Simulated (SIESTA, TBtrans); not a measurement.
# Green-function transport: 1 layer of Al in Ag(111), on the host's in-plane sites, first of a series

How does the conductance change along a series of junctions, the first being 1 layer of Al in Ag(111), on the host's in-plane sites? The current runs along the third cell vector; the first and last atoms are layers of the leads.

Main program and level: SIESTA 5.4.2 and TBtrans 5.4.2; PBE, numerical atomic orbitals (SZP), PseudoDojo norm-conserving files converted to PSML; Green functions with half-infinite leads, in the first sound run; inputs show where later runs differ.

Report form: the programs' logs are mostly left out.

**1. Starting point**

The cell holds 15 atoms: 14 Ag and 1 Al. Cell: a = 2.934 Å, b = 2.934 Å, c = 35.755 Å, α = 90.0°, β = 90.0°, γ = 60.0°. Regions: left electrode layer, 3 atoms (3 Ag); scattering region, 9 atoms (8 Ag and 1 Al); right electrode layer, 3 atoms (3 Ag). The structure's axis is c.

Structure file:

```cif
data_structure
_symmetry_space_group_name_H-M 'P 1'
_symmetry_Int_Tables_number 1
_cell_length_a 2.9345
_cell_length_b 2.9345
_cell_length_c 35.7545
_cell_angle_alpha 90.000
_cell_angle_beta 90.000
_cell_angle_gamma 60.000
_cell_volume 266.64
loop_
_atom_site_label
_atom_site_type_symbol
_atom_site_fract_x
_atom_site_fract_y
_atom_site_fract_z
_atom_site_occupancy
Ag1 Ag 0.00000 0.00000 0.03351 1
Ag2 Ag 0.33333 0.33333 0.10052 1
Ag3 Ag 0.66667 0.66667 0.16753 1
Ag4 Ag 0.00000 0.00000 0.23454 1
Ag5 Ag 0.33333 0.33333 0.30156 1
Ag6 Ag 0.66667 0.66667 0.36857 1
Al7 Al 0.00000 0.00000 0.43299 1
Ag8 Ag 0.33333 0.33333 0.49741 1
Ag9 Ag 0.66667 0.66667 0.56442 1
Ag10 Ag 0.00000 0.00000 0.63143 1
Ag11 Ag 0.33333 0.33333 0.69844 1
Ag12 Ag 0.66667 0.66667 0.76546 1
Ag13 Ag 0.00000 0.00000 0.83247 1
Ag14 Ag 0.33333 0.33333 0.89948 1
Ag15 Ag 0.66667 0.66667 0.96649 1
```

**2. One principal layer of the lead**

First the electrode alone: a periodic run of one principal layer, saved for the self-energies. Its Fermi level is the reference for all that follows.

File ELEC.fdf:

```
SystemLabel ELEC
NumberOfAtoms 3
NumberOfSpecies 2
%block ChemicalSpeciesLabel
  1 47 Ag
  2 13 Al
%endblock ChemicalSpeciesLabel
LatticeConstant 1.0 Ang
%block LatticeVectors
  2.934493 0.000000 0.000000
  1.467247 2.541346 0.000000
  0.000000 0.000000 7.188011
%endblock LatticeVectors
AtomicCoordinatesFormat Ang
%block AtomicCoordinatesAndAtomicSpecies
  0.000000 0.000000 1.198002 1
  1.467247 0.847115 3.594005 1
  2.934493 1.694230 5.990009 1
%endblock AtomicCoordinatesAndAtomicSpecies
XC.Functional GGA
XC.Authors PBE
PAO.BasisSize SZP
PAO.EnergyShift 0.01 Ry
PAO.SplitNorm 0.15
Mesh.Cutoff 300 Ry
ElectronicTemperature 300 K
Spin non-polarized
MaxSCFIterations 200
SCF.MustConverge true
SCF.DM.Tolerance 0.0001
SCF.H.Tolerance 0.001 eV
SCF.Mixer.Method Pulay
SCF.Mixer.Weight 0.05
SCF.Mixer.History 10
WriteMullikenPop 1
%block kgrid.MonkhorstPack
  10 0 0 0.0
  0 10 0 0.0
  0 0 14 0.0
%endblock kgrid.MonkhorstPack
Diag.ParallelOverK true
TS.HS.Save true
```

On the command line:

```
$ OMP_NUM_THREADS=1 mpirun -n 2 siesta ELEC.fdf > s0.lead.out
```

It took 13 s on 2 MPI ranks of Arm Neoverse V1, shared host; peak memory 0.36 GiB.

Numbers from this step:

```yaml
free_energy: -12650.6321 eV
fermi_energy: -2.180 eV
orbitals: 39
largest_coupling_past_the_next_principal_layer: 0 eV
```

SIESTA lists orbital radii in bohr. The longest on the lead's atoms, 6.90 bohr, is 3.65 Å, so two such orbitals overlap up to 7.30 Å; the nearest atoms of layers two apart are 9.73 Å apart. The projectors of the pseudopotentials let the Hamiltonian reach a little farther than the overlap.

The open system couples each principal layer to its neighbours alone. The stored Hamiltonian has no element past the next layer.

**3. Self-consistent junction, 0 V, 15 atoms, case layers 1**

This step: PBE, numerical atomic orbitals (SZP), PseudoDojo norm-conserving files converted to PSML; periodic run of the junction (SIESTA 5.4.2).

The junction runs as a periodic cell, and its Hamiltonian is saved for the transmission.

File DEV.fdf:

```
SystemLabel DEV
NumberOfAtoms 15
NumberOfSpecies 2
%block ChemicalSpeciesLabel
  1 47 Ag
  2 13 Al
%endblock ChemicalSpeciesLabel
LatticeConstant 1.0 Ang
%block LatticeVectors
  2.934493 0.000000 0.000000
  1.467247 2.541346 0.000000
  0.000000 0.000000 35.754534
%endblock LatticeVectors
AtomicCoordinatesFormat Ang
%block AtomicCoordinatesAndAtomicSpecies
  0.000000 0.000000 1.198002 1
  1.467247 0.847115 3.594005 1
  2.934493 1.694230 5.990009 1
  0.000000 0.000000 8.386013 1
  1.467247 0.847115 10.782016 1
  2.934493 1.694230 13.178020 1
  0.000000 0.000000 15.481263 2
  1.467247 0.847115 17.784507 1
  2.934493 1.694230 20.180511 1
  0.000000 0.000000 22.576514 1
  1.467247 0.847115 24.972518 1
  2.934493 1.694230 27.368521 1
  0.000000 0.000000 29.764525 1
  1.467247 0.847115 32.160529 1
  2.934493 1.694230 34.556532 1
%endblock AtomicCoordinatesAndAtomicSpecies
XC.Functional GGA
XC.Authors PBE
PAO.BasisSize SZP
PAO.EnergyShift 0.01 Ry
PAO.SplitNorm 0.15
Mesh.Cutoff 300 Ry
ElectronicTemperature 300 K
Spin non-polarized
MaxSCFIterations 200
SCF.MustConverge true
SCF.DM.Tolerance 0.0001
SCF.H.Tolerance 0.001 eV
SCF.Mixer.Method Pulay
SCF.Mixer.Weight 0.05
SCF.Mixer.History 10
WriteMullikenPop 1
%block kgrid.MonkhorstPack
  10 0 0 0.0
  0 10 0 0.0
  0 0 2 0.0
%endblock kgrid.MonkhorstPack
%block TS.Elecs
  Left
  Right
%endblock TS.Elecs
%block TS.Elec.Left
  HS ELEC.TSHS
  chemical-potential Left
  semi-inf-direction -A3
  electrode-position 1
  bulk true
  Eta 0.0001 eV
  Out-of-core true
  tbt.Out-of-core false
%endblock TS.Elec.Left
%block TS.Elec.Right
  HS ELEC.TSHS
  chemical-potential Right
  semi-inf-direction +A3
  electrode-position end -1
  bulk true
  Eta 0.0001 eV
  Out-of-core true
  tbt.Out-of-core false
%endblock TS.Elec.Right
%block TS.ChemPots
  Left
  Right
%endblock TS.ChemPots
%block TS.ChemPot.Left
  mu V/2
  contour.eq
    begin
      C-Left
      T-Left
    end
%endblock TS.ChemPot.Left
%block TS.Contour.C-Left
  part circle
  from -110.0 eV + V/2 to -10 kT + V/2
  points 40
  method g-legendre
%endblock TS.Contour.C-Left
%block TS.Contour.T-Left
  part tail
  from prev to inf
  points 10
  method g-fermi
%endblock TS.Contour.T-Left
%block TS.ChemPot.Right
  mu -V/2
  contour.eq
    begin
      C-Right
      T-Right
    end
%endblock TS.ChemPot.Right
%block TS.Contour.C-Right
  part circle
  from -110.0 eV - V/2 to -10 kT - V/2
  points 40
  method g-legendre
%endblock TS.Contour.C-Right
%block TS.Contour.T-Right
  part tail
  from prev to inf
  points 10
  method g-fermi
%endblock TS.Contour.T-Right
TS.Elecs.Neglect.Principal true
TS.Contours.Eq.Pole 2.5 eV
%block TS.Contours.nEq
  neq
%endblock TS.Contours.nEq
%block TS.Contour.nEq.neq
  part line
  from -|V|/2 - 5 kT to |V|/2 + 5 kT
  delta 0.02 eV
  method mid-rule
%endblock TS.Contour.nEq.neq
Diag.ParallelOverK true
SaveElectrostaticPotential true
DM.UseSaveDM true
SolutionMethod diagon
TS.HS.Save true
```

On the command line:

```
$ OMP_NUM_THREADS=1 mpirun -n 2 siesta DEV.fdf > s0.scf0.out
```

Run time: 88 s. Hardware: 2 MPI ranks; peak memory 0.53 GiB.

Numbers from this step:

```yaml
free_energy: -59099.3516 eV
fermi_energy: -2.303 eV
orbitals: 191
lead_step: 0.01686 eV
```

This run is periodic; the leads' self-energies come in only at the next step. Counted from each run's Fermi level, the end layer's on-site energies lie 0.017 eV from those of the bulk electrode, a small step on average.

**4. Transmission at zero bias, 15 atoms, case layers 1**

This step: PBE, numerical atomic orbitals (SZP), PseudoDojo norm-conserving files converted to PSML; Hamiltonian of the periodic cell between leads' self-energies (TBtrans 5.4.2).

With the Hamiltonian fixed, the transmission follows on an energy grid along the real axis; no further self-consistency is needed.

File TBT.fdf:

```
TS.Voltage 0 eV
TBT.HS DEV.TSHS
%block TBT.k
  18 0 0 0.0
  0 18 0 0.0
  0 0 1 0.0
%endblock TBT.k
%block TBT.Contour.line
  from -1.02 eV to 1.02 eV
  delta 0.04 eV
  method mid-rule
%endblock TBT.Contour.line
TBT.T.Bulk true
TBT.DOS.Gf true
TBT.T.Eig 0
TBT.Elecs.Eta 0.0001 eV
%include DEV.fdf
```

On the command line:

```
$ OMP_NUM_THREADS=1 mpirun -n 2 tbtrans TBT.fdf > s0.tbt0.out
```

Wall time 40 s (2 MPI ranks); peak memory 0.17 GiB.

Numbers from this step:

| Quantity | Value |
| --- | --- |
| transmission at the Fermi level | 0.6690 |
| open channels of the lead | 0.8238 |
| conductance | 0.6702 G₀ |
| conductance per area | 6.96e14 S/m² |

One spin. Transmission against energy, zero at the Fermi level:

| energy (eV) | transmission |
| --- | --- |
| -1.000 | 0.605 |
| -0.920 | 0.608 |
| -0.880 | 0.611 |
| -0.800 | 0.616 |
| -0.720 | 0.608 |
| -0.640 | 0.599 |
| -0.600 | 0.594 |
| -0.520 | 0.602 |
| -0.440 | 0.636 |
| -0.360 | 0.653 |
| -0.320 | 0.655 |
| -0.240 | 0.672 |
| -0.160 | 0.676 |
| -0.120 | 0.671 |
| -0.040 | 0.667 |
| 0.000 | 0.669 |
| 0.040 | 0.673 |
| 0.120 | 0.681 |
| 0.160 | 0.683 |
| 0.240 | 0.686 |
| 0.320 | 0.686 |
| 0.360 | 0.684 |
| 0.440 | 0.681 |
| 0.520 | 0.683 |
| 0.600 | 0.697 |
| 0.640 | 0.708 |
| 0.720 | 0.722 |
| 0.800 | 0.732 |
| 0.880 | 0.734 |
| 0.920 | 0.733 |
| 1.000 | 0.728 |

At the mean Fermi level; k in fractions of b1, b2. Transmission by k, the first 40 of 164 rows:

| k1 | k2 | weight | t |
| --- | --- | --- | --- |
| -0.4444 | -2.09e-17 | 0.006173 | 0.725 |
| -0.3889 | 2.33e-17 | 0.006173 | 0.9937 |
| -0.3333 | -3.27e-18 | 0.006173 | 0.9463 |
| -0.2778 | 1.98e-18 | 0.006173 | 0.9385 |
| -0.2222 | -1.04e-17 | 0.006173 | 0.9047 |
| -0.1667 | -1.64e-18 | 0.006173 | 0.8013 |
| -0.1111 | -5.22e-18 | 0.006173 | 0.5525 |
| -0.05556 | -2.61e-18 | 0.006173 | 0.04489 |
| 0 | 0 | 0.003086 | 6.79e-10 |
| 0.5 | 2.97e-17 | 0.003086 | 0.7758 |
| -0.4444 | 0.05556 | 0.006173 | 0.7141 |
| -0.3889 | 0.05556 | 0.006173 | 0.6657 |
| -0.3333 | 0.05556 | 0.006173 | 0.9619 |
| -0.2778 | 0.05556 | 0.006173 | 0.9447 |
| -0.2222 | 0.05556 | 0.006173 | 0.9306 |
| -0.1667 | 0.05556 | 0.006173 | 0.8758 |
| -0.1111 | 0.05556 | 0.006173 | 0.7353 |
| -0.05556 | 0.05556 | 0.006173 | 0.4458 |
| 0 | 0.05556 | 0.006173 | 0.04489 |
| 0.05556 | 0.05556 | 0.006173 | 0.0449 |
| 0.1111 | 0.05556 | 0.006173 | 0.4458 |
| 0.1667 | 0.05556 | 0.006173 | 0.7353 |
| 0.2222 | 0.05556 | 0.006173 | 0.8759 |
| 0.2778 | 0.05556 | 0.006173 | 0.9306 |
| 0.3333 | 0.05556 | 0.006173 | 0.9447 |
| 0.3889 | 0.05556 | 0.006173 | 0.9619 |
| 0.4444 | 0.05556 | 0.006173 | 0.6656 |
| 0.5 | 0.05556 | 0.006173 | 0.714 |
| -0.4444 | 0.1111 | 0.006173 | 5.25e-13 |
| -0.3889 | 0.1111 | 0.006173 | 0.6935 |
| -0.3333 | 0.1111 | 0.006173 | 0.9994 |
| -0.2778 | 0.1111 | 0.006173 | 0.9521 |
| -0.2222 | 0.1111 | 0.006173 | 0.9455 |
| -0.1667 | 0.1111 | 0.006173 | 0.9244 |
| -0.1111 | 0.1111 | 0.006173 | 0.8625 |
| -0.05556 | 0.1111 | 0.006173 | 0.7353 |
| 0 | 0.1111 | 0.006173 | 0.5525 |
| 0.05556 | 0.1111 | 0.006173 | 0.4458 |
| 0.1111 | 0.1111 | 0.006173 | 0.5525 |
| 0.1667 | 0.1111 | 0.006173 | 0.7353 |

Mulliken DOS an atom, one spin over height of the atomic layer and energy from the Fermi level.

Ten even steps from '0' (0.069 states/eV) to '9' (0.227 states/eV), each cell a mean:
```
331813442
431913553
441814575
431713477
230503344
120402222
120502222
220502222
220502222
220502322
321512432
321612442
332622453
332623454
331513444
431413554
320302455
100200111
010201110
110101111
110101121
110001111
```
Columns: height of the atomic layer (Å) from 8.39 to 27.4; rows upwards: energy from the Fermi level (eV) from -1 to 1.

One spin. Table of open channels of the lead by energy, zero at the Fermi level:

| energy (eV) | open channels of the lead |
| --- | --- |
| -1.000 | 0.651 |
| -0.920 | 0.670 |
| -0.800 | 0.670 |
| -0.720 | 0.670 |
| -0.600 | 0.670 |
| -0.520 | 0.743 |
| -0.440 | 0.744 |
| -0.320 | 0.781 |
| -0.240 | 0.818 |
| -0.160 | 0.824 |
| -0.040 | 0.824 |
| 0.000 | 0.824 |
| 0.040 | 0.805 |
| 0.160 | 0.805 |
| 0.240 | 0.805 |
| 0.320 | 0.805 |
| 0.440 | 0.805 |
| 0.520 | 0.805 |
| 0.600 | 0.824 |
| 0.720 | 0.879 |
| 0.800 | 0.879 |
| 0.920 | 0.879 |
| 1.000 | 0.879 |

One spin; device region. The density of states, device by energy, zero at the Fermi level; read off at these points:

| energy (eV) | density of states, device (states/eV) |
| --- | --- |
| -1.000 | 0.766 |
| -0.920 | 0.812 |
| -0.880 | 0.827 |
| -0.800 | 0.822 |
| -0.720 | 0.847 |
| -0.640 | 0.748 |
| -0.600 | 0.741 |
| -0.520 | 1.06 |
| -0.440 | 1.12 |
| -0.400 | 1.17 |
| -0.360 | 1.13 |
| -0.320 | 1.10 |
| -0.240 | 1.18 |
| -0.200 | 1.26 |
| -0.160 | 1.18 |
| -0.120 | 1.15 |
| -0.040 | 1.10 |
| 0.000 | 1.07 |
| 0.040 | 1.04 |
| 0.120 | 1.00 |
| 0.160 | 0.988 |
| 0.240 | 0.968 |
| 0.320 | 0.955 |
| 0.360 | 0.951 |
| 0.440 | 0.930 |
| 0.520 | 0.940 |
| 0.600 | 1.08 |
| 0.640 | 1.17 |
| 0.720 | 1.30 |
| 0.760 | 1.31 |
| 0.800 | 1.30 |
| 0.880 | 1.26 |
| 0.920 | 1.22 |
| 1.000 | 1.15 |

The conductance is 0.670 G0. By hand: With G0 = 2e²/h = 77.48 µS, G = 0.670 × 77.48 µS = 51.9 µS, a resistance of 19.3 kΩ a cell. Per area that is a resistance of 0.00144 Ω µm², or 0.259 fΩ m² once the contact resistance of the lead's 0.8179 channels (thermal mean) is taken off.

**5. The junction at zero bias, 15 atoms, case layers 2**

This step: PBE, numerical atomic orbitals (SZP), PseudoDojo norm-conserving files converted to PSML; periodic run of the junction (SIESTA 5.4.2).

System of this step: 2 layers of Al in Ag(111), on the host's in-plane sites. The cell holds 15 atoms: 13 Ag and 2 Al. Its edges and angles: a = 2.934 Å, b = 2.934 Å, c = 35.569 Å, α = 90.0°, β = 90.0°, γ = 60.0°. Regions: left electrode layer, 3 atoms (3 Ag); scattering region, 9 atoms (7 Ag and 2 Al); right electrode layer, 3 atoms (3 Ag). The structure's axis is c.

Changed here: layers 2.

Edit DEV.fdf of step 3 so:

```diff
@@ -11,3 +11,3 @@
   1.467247 2.541346 0.000000
-  0.000000 0.000000 35.754534
+  0.000000 0.000000 35.569014
 %endblock LatticeVectors
@@ -22,10 +22,10 @@
   0.000000 0.000000 15.481263 2
-  1.467247 0.847115 17.784507 1
-  2.934493 1.694230 20.180511 1
-  0.000000 0.000000 22.576514 1
-  1.467247 0.847115 24.972518 1
-  2.934493 1.694230 27.368521 1
-  0.000000 0.000000 29.764525 1
-  1.467247 0.847115 32.160529 1
-  2.934493 1.694230 34.556532 1
+  1.467247 0.847115 17.691747 2
+  2.934493 1.694230 19.994990 1
+  0.000000 0.000000 22.390994 1
+  1.467247 0.847115 24.786998 1
+  2.934493 1.694230 27.183001 1
+  0.000000 0.000000 29.579005 1
+  1.467247 0.847115 31.975009 1
+  2.934493 1.694230 34.371012 1
 %endblock AtomicCoordinatesAndAtomicSpecies
```

On the command line:

```
$ OMP_NUM_THREADS=1 mpirun -n 2 siesta DEV.fdf > s1.scf0.out
```

Wall time 84 s (2 MPI ranks); peak memory 0.55 GiB.

Counted from each run's Fermi level, the end layer's on-site energies lie 0.015 eV from those of the bulk electrode, a small step on average. The largest force on an atom between the electrode layers is 1.0 eV/Å, so this geometry lies well off its minimum at this level.

**6. T(E) at 0 V, 15 atoms, case layers 2**

This step: PBE, numerical atomic orbitals (SZP), PseudoDojo norm-conserving files converted to PSML; Hamiltonian of the periodic cell between leads' self-energies (TBtrans 5.4.2).

TBT.fdf is that of step 4.

On the command line:

```
$ OMP_NUM_THREADS=1 mpirun -n 2 tbtrans TBT.fdf > s1.tbt0.out
```

Wall time 40 s (2 MPI ranks); peak memory 0.19 GiB.

One spin. Transmission against energy, zero at the Fermi level:

| energy (eV) | transmission |
| --- | --- |
| -1.000 | 0.563 |
| -0.960 | 0.573 |
| -0.880 | 0.580 |
| -0.840 | 0.580 |
| -0.800 | 0.580 |
| -0.720 | 0.578 |
| -0.680 | 0.577 |
| -0.640 | 0.576 |
| -0.560 | 0.585 |
| -0.520 | 0.606 |
| -0.440 | 0.630 |
| -0.400 | 0.663 |
| -0.360 | 0.667 |
| -0.280 | 0.666 |
| -0.240 | 0.674 |
| -0.200 | 0.675 |
| -0.160 | 0.676 |
| -0.120 | 0.675 |
| -0.080 | 0.672 |
| -0.040 | 0.668 |
| 0.000 | 0.663 |
| 0.040 | 0.659 |
| 0.080 | 0.655 |
| 0.120 | 0.651 |
| 0.200 | 0.642 |
| 0.240 | 0.637 |
| 0.280 | 0.633 |
| 0.360 | 0.629 |
| 0.400 | 0.626 |
| 0.440 | 0.622 |
| 0.520 | 0.623 |
| 0.560 | 0.622 |
| 0.640 | 0.661 |
| 0.680 | 0.658 |
| 0.720 | 0.660 |
| 0.800 | 0.655 |
| 0.840 | 0.650 |
| 0.880 | 0.644 |
| 0.960 | 0.634 |
| 1.000 | 0.629 |

The conductance is 0.663 G0, 1.0 % under that of the case layers 1. Per area that is a resistance of 0.00145 Ω µm², or 0.274 fΩ m² once the contact resistance of the lead's 0.8179 channels (thermal mean) is taken off.

**7. Self-consistent junction, 0 V, 15 atoms, case layers 3**

This step: PBE, numerical atomic orbitals (SZP), PseudoDojo norm-conserving files converted to PSML; periodic run of the junction (SIESTA 5.4.2).

System of this step: 3 layers of Al in Ag(111), on the host's in-plane sites. The cell holds 15 atoms: 12 Ag and 3 Al. Cell: a = 2.934 Å, b = 2.934 Å, c = 35.383 Å, α = 90.0°, β = 90.0°, γ = 60.0°. Regions: left electrode layer, 3 atoms (3 Ag); scattering region, 9 atoms (6 Ag and 3 Al); right electrode layer, 3 atoms (3 Ag). The structure's axis is c.

Changed here: layers 3.

Edit DEV.fdf of step 5 so:

```diff
@@ -11,3 +11,3 @@
   1.467247 2.541346 0.000000
-  0.000000 0.000000 35.569014
+  0.000000 0.000000 35.383494
 %endblock LatticeVectors
@@ -23,9 +23,9 @@
   1.467247 0.847115 17.691747 2
-  2.934493 1.694230 19.994990 1
-  0.000000 0.000000 22.390994 1
-  1.467247 0.847115 24.786998 1
-  2.934493 1.694230 27.183001 1
-  0.000000 0.000000 29.579005 1
-  1.467247 0.847115 31.975009 1
-  2.934493 1.694230 34.371012 1
+  2.934493 1.694230 19.902230 2
+  0.000000 0.000000 22.205474 1
+  1.467247 0.847115 24.601478 1
+  2.934493 1.694230 26.997481 1
+  0.000000 0.000000 29.393485 1
+  1.467247 0.847115 31.789488 1
+  2.934493 1.694230 34.185492 1
 %endblock AtomicCoordinatesAndAtomicSpecies
```

On the command line:

```
$ OMP_NUM_THREADS=1 mpirun -n 2 siesta DEV.fdf > s2.scf0.out
```

Wall time 92 s (2 MPI ranks); peak memory 0.56 GiB.

Counted from each run's Fermi level, the end layer's on-site energies lie 0.044 eV from those of the bulk electrode, a small step on average.

**8. T(E) at 0 V, 15 atoms, case layers 3**

This step: PBE, numerical atomic orbitals (SZP), PseudoDojo norm-conserving files converted to PSML; Hamiltonian of the periodic cell between leads' self-energies (TBtrans 5.4.2).

TBT.fdf is that of step 6.

On the command line:

```
$ OMP_NUM_THREADS=1 mpirun -n 2 tbtrans TBT.fdf > s2.tbt0.out
```

The job ended after 39 s (2 MPI ranks; peak memory 0.2 GiB).

One spin. Transmission against energy, zero at the Fermi level:

| energy (eV) | transmission |
| --- | --- |
| -1.000 | 0.518 |
| -0.920 | 0.526 |
| -0.800 | 0.534 |
| -0.720 | 0.537 |
| -0.600 | 0.544 |
| -0.520 | 0.562 |
| -0.440 | 0.580 |
| -0.320 | 0.601 |
| -0.240 | 0.609 |
| -0.160 | 0.617 |
| -0.040 | 0.635 |
| 0.000 | 0.642 |
| 0.040 | 0.648 |
| 0.160 | 0.659 |
| 0.240 | 0.664 |
| 0.320 | 0.670 |
| 0.440 | 0.679 |
| 0.520 | 0.686 |
| 0.600 | 0.691 |
| 0.720 | 0.726 |
| 0.800 | 0.745 |
| 0.920 | 0.700 |
| 1.000 | 0.674 |

The conductance is 0.641 G0, 4.3 % under that of the case layers 1. Per area that is a resistance of 0.00150 Ω µm², or 0.324 fΩ m² once the contact resistance of the lead's 0.8179 channels (thermal mean) is taken off.

**9. Self-consistent junction, 0 V, 18 atoms, case layers 4**

This step: PBE, numerical atomic orbitals (SZP), PseudoDojo norm-conserving files converted to PSML; periodic run of the junction (SIESTA 5.4.2).

System of this step: 4 layers of Al in Ag(111), on the host's in-plane sites. The cell holds 18 atoms: 14 Ag and 4 Al. Its edges and angles: a = 2.934 Å, b = 2.934 Å, c = 42.386 Å, α = 90.0°, β = 90.0°, γ = 60.0°. Regions: left electrode layer, 3 atoms (3 Ag); scattering region, 12 atoms (8 Ag and 4 Al); right electrode layer, 3 atoms (3 Ag). The structure's axis is c.

Changed here: layers 4.

Edit DEV.fdf of step 7 so:

```diff
@@ -1,3 +1,3 @@
 SystemLabel DEV
-NumberOfAtoms 15
+NumberOfAtoms 18
 NumberOfSpecies 2
@@ -11,3 +11,3 @@
   1.467247 2.541346 0.000000
-  0.000000 0.000000 35.383494
+  0.000000 0.000000 42.385985
 %endblock LatticeVectors
@@ -24,8 +24,11 @@
   2.934493 1.694230 19.902230 2
-  0.000000 0.000000 22.205474 1
-  1.467247 0.847115 24.601478 1
-  2.934493 1.694230 26.997481 1
-  0.000000 0.000000 29.393485 1
-  1.467247 0.847115 31.789488 1
-  2.934493 1.694230 34.185492 1
+  0.000000 0.000000 22.112714 2
+  1.467247 0.847115 24.415957 1
+  2.934493 1.694230 26.811961 1
+  0.000000 0.000000 29.207965 1
+  1.467247 0.847115 31.603968 1
+  2.934493 1.694230 33.999972 1
+  0.000000 0.000000 36.395976 1
+  1.467247 0.847115 38.791979 1
+  2.934493 1.694230 41.187983 1
 %endblock AtomicCoordinatesAndAtomicSpecies
```

On the command line:

```
$ OMP_NUM_THREADS=1 mpirun -n 2 siesta DEV.fdf > s3.scf0.out
```

Elapsed: 2.6 min, on 2 MPI ranks; peak memory 0.61 GiB.

Counted from each run's Fermi level, the end layer's on-site energies lie 0.0094 eV from those of the bulk electrode, a small step on average.

(Part 1 of 2 ends here.)

[Logs are printed without paths, hosts, clocks, repeated set-up lines and the standing remarks that a program may print on its own settings, such as how far it seeks lower states.]

[Hosts, paths, dates, database ids (printed as entryN), source tags and the programs' standing remarks are cut or masked in the printed files.]
